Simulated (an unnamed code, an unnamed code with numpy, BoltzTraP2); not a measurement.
# Band extrema and thermoelectric coefficients of B2SbAs (invented, CuAu-ordered zincblende type), part 2 of 2

Aim: where do the bands of B2SbAs (invented, CuAu-ordered zincblende type) have their extrema, how heavy are electrons and holes, and what Seebeck coefficient follows?

unnamed code; DFT PBEsol, scalar-relativistic, plane waves, PAW.

So far, gap on the ground-state mesh (eV): step 2 (a first look on a coarse mesh) 0.707; step 3 (rough relaxation) 0.742; step 4 (relaxing the structure) 0.735; step 5 (tighter thresholds) 0.735; step 9 (effective masses) 0.735.

## Step 10: Transport from the interpolated bands

Boltzmann transport with one relaxation time: doping only moves the chemical potential, and τ drops out of the Seebeck and Hall coefficients.

This step: DFT PBEsol, scalar-relativistic, plane waves, PAW (unnamed code with numpy post-processing).

This step gave:

| Property | Result |
| --- | --- |
| hole density-of-states mass at 300 K | 0.596 m_e, all valleys |
| electron density-of-states mass at 300 K | 1.11 m_e, all valleys; rough where light |
| gap used | 0.7328 eV |

Rigid bands, constant relaxation time; rows that the mesh does not resolve are left out; y agrees with x. Transport, by row, the first 40 of 47 rows:

```csv
T (K),"doping (cm^-3, + holes)",mu - E_VBM (eV),S x (uV/K),S z (uV/K),sigma/tau x (1/(Ω m s)),sigma/tau z (1/(Ω m s)),kappa_e/tau x (W/(m K s)),kappa_e/tau z (W/(m K s)),S² sigma/tau x (W/(m K² s)),S² sigma/tau z (W/(m K² s)),"R_H, B along z (cm³/C)",Lorenz number (1e-8 V²/K²),conductivity mass (m_e),minority/majority carriers,mean S with tau ~ 1/DOS (uV/K)
300,-1.00e21,0.9801,-43.7,-41.6,6.50e19,5.97e19,4.67e14,4.22e14,1.24e11,1.03e11,-0.00366,2.38,0.445,4.00e-19,-23.2
300,-3.00e20,0.8508,-83.6,-90.2,2.30e19,2.04e19,1.50e14,1.31e14,1.61e11,1.66e11,-0.0173,2.16,0.381,2.00e-16,-51.7
300,-1.00e20,0.7871,-144.7,-152.7,8.68e18,7.25e18,5.19e13,4.46e13,1.82e11,1.69e11,-0.0552,2.01,0.343,6.90e-15,-96.1
300,-3.00e19,0.7408,-231.4,-241.4,2.76e18,2.22e18,1.57e13,1.30e13,1.48e11,1.30e11,-0.188,1.91,0.327,1.40e-13,-176.7
300,-1.00e19,0.7077,-320.1,-331.9,9.40e17,7.42e17,5.22e12,4.24e12,9.63e10,8.18e10,-0.57,1.87,0.322,1.50e-12,-263.1
300,-3.00e18,0.6748,-421.6,-434.3,2.84e17,2.22e17,1.57e12,1.26e12,5.05e10,4.20e10,-1.91,1.85,0.321,1.80e-11,-363.7
300,-1.00e18,0.6459,-515.6,-528.6,9.49e16,7.41e16,5.23e11,4.19e11,2.52e10,2.07e10,-5.73,1.85,0.32,1.60e-10,-457.4
300,-1.00e17,0.5862,-713.7,-726.8,9.50e15,7.41e15,5.23e10,4.19e10,4.84e9,3.91e9,-57.3,1.85,0.32,1.60e-8,-655.4
300,1.00e17,0.1227,631.5,604,9.24e15,1.17e16,5.49e10,6.33e10,3.69e9,4.28e9,34.5,1.91,0.28,1.60e-8,571
300,1.00e18,0.0624,433.4,406.3,9.28e16,1.17e17,5.53e11,6.36e11,1.74e10,1.93e10,3.41,1.92,0.279,1.60e-10,372.7
300,3.00e18,0.0323,339.4,313.1,2.80e17,3.48e17,1.69e12,1.93e12,3.23e10,3.41e10,1.11,1.95,0.279,1.70e-11,278.4
300,1.00e19,-0.0046,239,215,9.50e17,1.13e18,5.91e12,6.62e12,5.43e10,5.22e10,0.304,2.03,0.279,1.20e-12,176.5
300,1.00e20,-0.1172,99.3,92.9,8.96e18,8.55e18,6.68e13,6.66e13,8.84e10,7.38e10,0.0196,2.52,0.319,1.50e-15,29.1
300,3.00e20,-0.207,68.8,71.7,2.50e19,2.34e19,1.77e14,1.67e14,1.18e11,1.20e11,0.0101,2.36,0.345,1.60e-17,37.4
300,1.00e21,-0.3879,30.9,31,8.06e19,7.80e19,5.72e14,5.58e14,7.71e10,7.49e10,0.0042,2.37,0.354,4.30e-21,18.8
600,-1.00e21,0.9706,-86.2,-82.6,6.49e19,5.86e19,8.92e14,7.76e14,4.83e11,4.00e11,-0.00365,2.26,0.449,2.60e-10,-51.6
600,-3.00e20,0.8291,-150.2,-153.5,2.18e19,1.94e19,2.67e14,2.28e14,4.90e11,4.58e11,-0.0159,2.02,0.403,1.30e-8,-105
600,-1.00e20,0.7465,-228.7,-235,7.75e18,6.75e18,8.90e13,7.56e13,4.05e11,3.73e11,-0.0515,1.9,0.38,2.00e-7,-175.3
600,-3.00e19,0.6744,-325.7,-333.3,2.40e18,2.06e18,2.67e13,2.26e13,2.54e11,2.28e11,-0.176,1.85,0.37,2.70e-6,-268.7
600,-1.00e19,0.6147,-418.2,-426.3,8.06e17,6.88e17,8.95e12,7.56e12,1.41e11,1.25e11,-0.532,1.84,0.367,2.50e-5,-360.1
600,-3.00e18,0.5515,-520.7,-528.9,2.43e17,2.07e17,2.81e12,2.39e12,6.59e10,5.79e10,-1.78,1.93,0.366,2.90e-4,-461.3
600,-1.00e18,0.4945,-610.7,-617.9,8.14e16,6.94e16,1.29e12,1.17e12,3.04e10,2.65e10,-5.29,2.69,0.365,0.0026,-543
600,-1.00e17,0.3852,-520.7,-478.3,1.18e16,1.04e16,2.87e12,2.86e12,3.20e9,2.39e9,-27.2,42.2,-,0.18,-148.4
600,1.00e17,0.2957,500.3,522.9,1.27e16,1.30e16,2.70e12,2.37e12,3.19e9,3.57e9,12,33.7,-,0.18,565.7
600,1.00e18,0.1862,544.5,528.2,9.08e16,9.54e16,1.58e12,1.62e12,2.69e10,2.66e10,2.67,2.88,0.306,0.0026,455.3
600,3.00e18,0.1287,454.1,437.6,2.71e17,2.84e17,3.79e12,4.05e12,5.59e10,5.44e10,0.896,2.35,0.307,2.80e-4,362.4
600,1.00e19,0.0635,353.3,338,9.02e17,9.33e17,1.23e13,1.32e13,1.13e11,1.07e11,0.265,2.3,0.309,2.40e-5,261
600,3.00e19,-0.0012,265.7,253.5,2.68e18,2.71e18,3.68e13,3.88e13,1.90e11,1.74e11,0.0862,2.32,0.314,2.30e-6,173.2
600,1.00e20,-0.0864,183.2,178.3,8.68e18,8.36e18,1.19e14,1.21e14,2.91e11,2.66e11,0.0263,2.32,0.329,1.30e-7,96.8
600,3.00e20,-0.1912,122.2,123.7,2.50e19,2.37e19,3.27e14,3.16e14,3.73e11,3.62e11,0.0109,2.19,0.344,5.80e-9,68.7
600,1.00e21,-0.3817,61.6,61.6,7.94e19,7.69e19,1.07e15,1.03e15,3.01e11,2.92e11,0.00412,2.24,0.359,4.40e-11,37.2
900,-1.00e21,0.9534,-124.4,-119.3,6.46e19,5.74e19,1.30e15,1.10e15,1.00e12,8.17e11,-0.00355,2.21,0.453,3.70e-7,-79.3
900,-3.00e20,0.7936,-200.9,-200.4,2.08e19,1.85e19,3.86e14,3.23e14,8.40e11,7.45e11,-0.0145,2.02,0.422,9.60e-6,-148.2
900,-1.00e20,0.6877,-285.5,-287.2,7.20e18,6.36e18,1.29e14,1.08e14,5.87e11,5.24e11,-0.0466,1.96,0.407,1.10e-4,-228.3
900,-3.00e19,0.5868,-383.4,-385.7,2.20e18,1.93e18,4.37e13,3.71e13,3.24e11,2.88e11,-0.158,2.18,0.401,0.0014,-321.7
900,-1.00e19,0.5003,-459.5,-460.1,7.56e17,6.63e17,2.90e13,2.65e13,1.60e11,1.40e11,-0.456,4.31,0.394,0.013,-375.8
900,-3.00e18,0.4145,-422.8,-409,2.82e17,2.51e17,4.77e13,4.57e13,5.04e10,4.20e10,-1.01,19.2,-,0.11,-218
900,-1.00e18,0.3629,-204.2,-172.7,1.93e17,1.76e17,6.62e13,6.22e13,8.03e9,5.25e9,-0.79,38.5,-,0.43,71.9
900,-1.00e17,0.3332,-1.7,32.4,1.82e17,1.70e17,6.98e13,6.43e13,532000,1.78e8,-0.219,42.5,-,0.92,228.5
900,1.00e17,0.3264,46.4,79.5,1.83e17,1.72e17,6.94e13,6.36e13,3.94e8,1.09e9,-0.0719,41.8,-,0.92,256.9
```

Mean of the diagonal. Seebeck coefficient against p-type doping:

| p-type doping (cm^-3) | 300 K (μV/K) | 600 K (μV/K) | 900 K (μV/K) |
| --- | --- | --- | --- |
| 1.0e17 | 622 | 508 | 57.4 |
| 1.0e18 | 424 | 539 | 241 |
| 3.0e18 | 331 | 449 | 406 |
| 1.0e19 | 231 | 348 | 408 |
| 3.0e19 | - | 262 | 330 |
| 1.0e20 | 97.2 | 182 | 238 |
| 3.0e20 | 69.8 | 123 | 163 |
| 1.0e21 | 31 | 61.6 | 89.8 |

Density of states against energy, zero at the valence-band maximum; read off at these points:

| energy (eV) | density of states (states/eV/cell) |
| --- | --- |
| -1.50 | 1.56 |
| -1.42 | 1.45 |
| -1.40 | 1.38 |
| -1.34 | 1.47 |
| -1.30 | 1.21 |
| -1.26 | 1.41 |
| -1.20 | 1.27 |
| -1.10 | 0.831 |
| -1.00 | 0.685 |
| -0.90 | 0.6 |
| -0.80 | 0.529 |
| -0.70 | 0.488 |
| -0.60 | 0.422 |
| -0.50 | 0.348 |
| -0.40 | 0.27 |
| -0.30 | 0.234 |
| -0.20 | 0.192 |
| -0.10 | 0.059 |
| 0.00 | 0.009 |
| 0.10 | 0 |
| 0.20 | 0 |
| 0.30 | 0 |
| 0.40 | 0 |
| 0.50 | 0 |
| 0.60 | 0 |
| 0.70 | 0 |
| 0.80 | 0.165 |
| 0.90 | 0.3 |
| 1.00 | 0.446 |
| 1.10 | 0.531 |
| 1.20 | 0.657 |
| 1.30 | 0.736 |
| 1.40 | 0.913 |
| 1.50 | 1.05 |
| 1.60 | 1.25 |
| 1.70 | 1.31 |
| 1.80 | 1.53 |
| 1.90 | 1.58 |
| 2.00 | 1.76 |
| 2.10 | 1.84 |
| 2.16 | 1.99 |
| 2.20 | 1.86 |

The hot, lightly doped rows show conduction by both carriers. Its onset is set by the gap, which a semilocal level does not get right.

Settings: bands on 16×16×12 points, 1974 star functions (5 a point), sums on 90×90×63; no shift of the gap.

The thermal density-of-states mass of electrons, 1.1 mₑ, differs from 0.65 mₑ from the curvature and the valley count: further valleys within a few kT add their states.

## Step 11: The same bands in BoltzTraP2

BoltzTraP2 reads the same dense bands, as an independent check.

This step: DFT PBEsol, scalar-relativistic, plane waves, PAW; rigid bands, constant relaxation time (BoltzTraP2 26.3.1).

On the command line:

```bash
btp2 -vv -n 2 interpolate -m 3 -e -0.1 -E 0.1 boltztrap.boltztrap
btp2 -vv -n 2 integrate interpolation.bt2 200:900:200
```

The job ended after 8.6 s (2 threads of Intel Xeon Platinum 8259CL at 2.50GHz (Skylake/Cascade Lake), shared host; peak memory 0.57 GiB; 9 s of CPU time).

Resolved: 1.6 or more steps of the interpolation mesh to the thermal or Fermi wavevector, and some 400 points in the thermal shell; interpolated between the rows of .condtens and .halltens to the stated doping; y agrees with x. Transport, by row, the first 40 of 48 rows:

| T (K) | doping (cm^-3, + holes) | mu - E_VBM (eV) | S x (uV/K) | S z (uV/K) | sigma/tau x (1/(Ω m s)) | sigma/tau z (1/(Ω m s)) | kappa_e/tau x (W/(m K s)) | kappa_e/tau z (W/(m K s)) | R_H xyz, B along z (cm³/C) | resolved by the mesh |
| --- | --- | --- | --- | --- | --- | --- | --- | --- | --- | --- |
| 200 | -1.00e21 | 0.9804 | -9.2 | -6.2 | 6.08e19 | 6.42e19 | 3.54e14 | 3.04e14 | -0.0045 | no |
| 200 | -3.00e20 | 0.8537 | -35 | -53.7 | 2.38e19 | 1.70e19 | 1.02e14 | 9.90e13 | -0.017 | no |
| 200 | -1.00e20 | 0.7963 | -116.2 | -94.8 | 9.28e18 | 9.27e18 | 3.82e13 | 2.60e13 | -0.0556 | no |
| 200 | -3.00e19 | 0.7566 | -191.6 | -232 | 2.87e18 | 2.27e18 | 1.08e13 | 5.54e12 | -0.207 | no |
| 200 | -1.00e19 | 0.7298 | -296.8 | -343.3 | 8.41e17 | 5.89e17 | 2.82e12 | 1.71e12 | -0.707 | no |
| 200 | -1.00e18 | 0.6859 | -506.3 | -546 | 7.36e16 | 5.06e16 | 2.40e11 | 1.76e11 | -8.09 | no |
| 200 | 1.00e18 | 0.035 | 469.7 | 453.3 | 3.25e16 | 7.90e16 | 1.84e11 | 1.13e11 | 9.43 | no |
| 200 | 1.00e19 | -0.017 | 260.2 | 202.3 | 4.84e17 | 1.27e18 | 2.49e12 | 2.12e12 | 0.164 | no |
| 200 | 3.00e19 | -0.0572 | 168.6 | 60.2 | 2.24e18 | 4.06e18 | 1.12e13 | 1.30e13 | 0.0709 | no |
| 200 | 1.00e20 | -0.1255 | 65 | 104.8 | 1.18e19 | 7.68e18 | 4.82e13 | 4.17e13 | 0.00146 | no |
| 200 | 3.00e20 | -0.2081 | 42 | 48.6 | 2.23e19 | 1.84e19 | 1.31e14 | 1.28e14 | 0.0147 | no |
| 200 | 1.00e21 | -0.3889 | 33.3 | 28.3 | 8.77e19 | 6.94e19 | 3.77e14 | 4.10e14 | 0.00322 | no |
| 400 | -1.00e21 | 0.9779 | -55.5 | -43.9 | 6.54e19 | 6.18e19 | 6.21e14 | 5.44e14 | -0.00376 | no |
| 400 | -3.00e20 | 0.8453 | -104.6 | -117.9 | 2.24e19 | 1.91e19 | 1.98e14 | 1.81e14 | -0.0169 | no |
| 400 | -1.00e20 | 0.7764 | -177.5 | -177.4 | 8.45e18 | 7.29e18 | 6.21e13 | 5.73e13 | -0.0537 | no |
| 400 | -3.00e19 | 0.7222 | -274.6 | -280.4 | 2.60e18 | 2.20e18 | 1.80e13 | 1.50e13 | -0.19 | no |
| 400 | -1.00e19 | 0.6802 | -368.5 | -377.2 | 8.60e17 | 7.19e17 | 5.85e12 | 4.72e12 | -0.585 | no |
| 400 | -1.00e18 | 0.5989 | -566.9 | -576.9 | 8.54e16 | 7.08e16 | 5.74e11 | 4.59e11 | -5.94 | no |
| 400 | 1.00e18 | 0.1008 | 533.4 | 461.9 | 7.02e16 | 1.04e17 | 5.49e11 | 7.20e11 | 2.09 | no |
| 400 | 1.00e19 | 0.0147 | 330.9 | 259.1 | 7.74e17 | 1.08e18 | 5.91e12 | 8.18e12 | 0.178 | no |
| 400 | 3.00e19 | -0.0359 | 231.5 | 169.9 | 2.67e18 | 3.07e18 | 1.97e13 | 2.87e13 | 0.0523 | no |
| 400 | 1.00e20 | -0.1091 | 128.1 | 128 | 1.00e19 | 8.29e18 | 7.84e13 | 8.76e13 | 0.0149 | no |
| 400 | 3.00e20 | -0.2022 | 80.2 | 95.2 | 2.47e19 | 2.26e19 | 2.45e14 | 2.29e14 | 0.0118 | no |
| 400 | 1.00e21 | -0.3863 | 48.2 | 43.9 | 8.36e19 | 7.64e19 | 7.22e14 | 7.55e14 | 0.00384 | no |
| 600 | -1.00e21 | 0.9708 | -85.2 | -77.5 | 6.53e19 | 5.96e19 | 8.88e14 | 7.80e14 | -0.00367 | no |
| 600 | -3.00e20 | 0.8295 | -149.8 | -156.1 | 2.18e19 | 1.94e19 | 2.70e14 | 2.31e14 | -0.0158 | no |
| 600 | -1.00e20 | 0.7468 | -228.7 | -233.8 | 7.78e18 | 6.79e18 | 8.83e13 | 7.78e13 | -0.0514 | no |
| 600 | -3.00e19 | 0.6747 | -327.3 | -333.1 | 2.39e18 | 2.07e18 | 2.60e13 | 2.26e13 | -0.177 | no |
| 600 | -1.00e19 | 0.615 | -420.7 | -427 | 8.01e17 | 6.90e17 | 8.63e12 | 7.47e12 | -0.538 | no |
| 600 | -1.00e18 | 0.4947 | -613.7 | -618.9 | 8.06e16 | 6.94e16 | 1.24e12 | 1.15e12 | -5.37 | no |
| 600 | 1.00e18 | 0.1869 | 568.2 | 527.6 | 8.41e16 | 9.54e16 | 1.32e12 | 1.60e12 | 2.03 | no |
| 600 | 1.00e19 | 0.0639 | 373.4 | 335.5 | 8.58e17 | 9.41e17 | 9.87e12 | 1.32e13 | 0.202 | no |
| 600 | 3.00e19 | -0.0011 | 278.2 | 249.8 | 2.68e18 | 2.73e18 | 3.10e13 | 4.02e13 | 0.0664 | no |
| 600 | 1.00e20 | -0.0864 | 179.8 | 178.7 | 9.15e18 | 8.29e18 | 1.13e14 | 1.24e14 | 0.0222 | no |
| 600 | 3.00e20 | -0.1908 | 116.6 | 126.8 | 2.50e19 | 2.35e19 | 3.46e14 | 3.15e14 | 0.0114 | no |
| 600 | 1.00e21 | -0.3816 | 64 | 62.2 | 8.13e19 | 7.72e19 | 1.03e15 | 1.05e15 | 0.004 | no |
| 800 | -1.00e21 | 0.9603 | -111.7 | -105.4 | 6.49e19 | 5.82e19 | 1.17e15 | 1.00e15 | -0.00361 | no |
| 800 | -3.00e20 | 0.8072 | -185.3 | -186.7 | 2.11e19 | 1.89e19 | 3.46e14 | 2.90e14 | -0.0149 | no |
| 800 | -1.00e20 | 0.7093 | -268.6 | -271.6 | 7.37e18 | 6.51e18 | 1.15e14 | 9.69e13 | -0.0482 | yes |
| 800 | -3.00e19 | 0.6181 | -368 | -371.5 | 2.25e18 | 1.98e18 | 3.51e13 | 2.98e13 | -0.165 | yes |

## Step 12: Results

```yaml
gap: 0.733 eV, indirect
valence_band_maximum: Γ
conduction_band_minimum: Γ–Z at 0.38
electron_masses_m: 0.219, 0.219, 1.41
electron_valleys: 2
hole_masses_along_100_from_the_top_branch_down_m: 1.92, 0.113
hole_masses_along_001_from_the_top_branch_down_m: 0.227, 0.227
seebeck_coefficient_at_300_k_n_type_1e19_cm_minus3_x_y_z: -320, -320, -332 µV/K
seebeck_coefficient_at_300_k_p_type_1e19_cm_minus3_x_y_z: 239, 239, 215 µV/K
```

In words: B2SbAs (invented, CuAu-ordered zincblende type) has an indirect gap of 0.73 eV at this level, from Γ to Γ–Z at 0.38, with conductivity masses of 0.30 mₑ (from the curvature) for electrons and 0.28 mₑ (thermal average) for holes. The conduction valley is strongly anisotropic: its heaviest mass is 6.4 times its lightest. A second conduction valley lies only 0.015 eV higher, about kT at 300 K or less and within the error of the functional, so it shares the electrons and the place of the minimum is not settled. The valence top is 2-fold degenerate, so holes have several branches whose masses depend on direction. At 1e20 cm⁻³ and 300 K the power factor over τ is larger for electrons, by a factor of 2.1; equal relaxation times are assumed, which favours heavy bands. At low doping and high temperature, carriers excited across this gap cut the Seebeck coefficient and raise the Lorenz number. Between 1e17 and 1e18 cm⁻³ the Seebeck coefficient of holes falls by 198 µV/K, the (k/e) ln 10 = 198 µV/K a decade of a non-degenerate gas. The Lorenz number goes from 1.91 there (1.86 for one parabolic band at constant τ) to 2.37 at 1e21 cm⁻³, near the degenerate limit of 2.44, in 1e-8 V²/K². Semilocal functionals usually give gaps that are too small, and light masses that are too light along with them. Spin–orbit coupling is left out, which can shift and split bands of the heavier elements. The structure was built on a prototype and is not known to exist; its stability against other structures was not tested.

[Launcher and loader lines and one remark on files are left out of these logs.]

[Logs are printed without paths, hosts, clocks, repeated set-up lines and the standing remarks that a program may print on its own settings, such as how far it seeks lower states.]

[Hosts, paths, dates, database ids (printed as entryN), source tags and the programs' standing remarks are cut or masked in the printed files.]
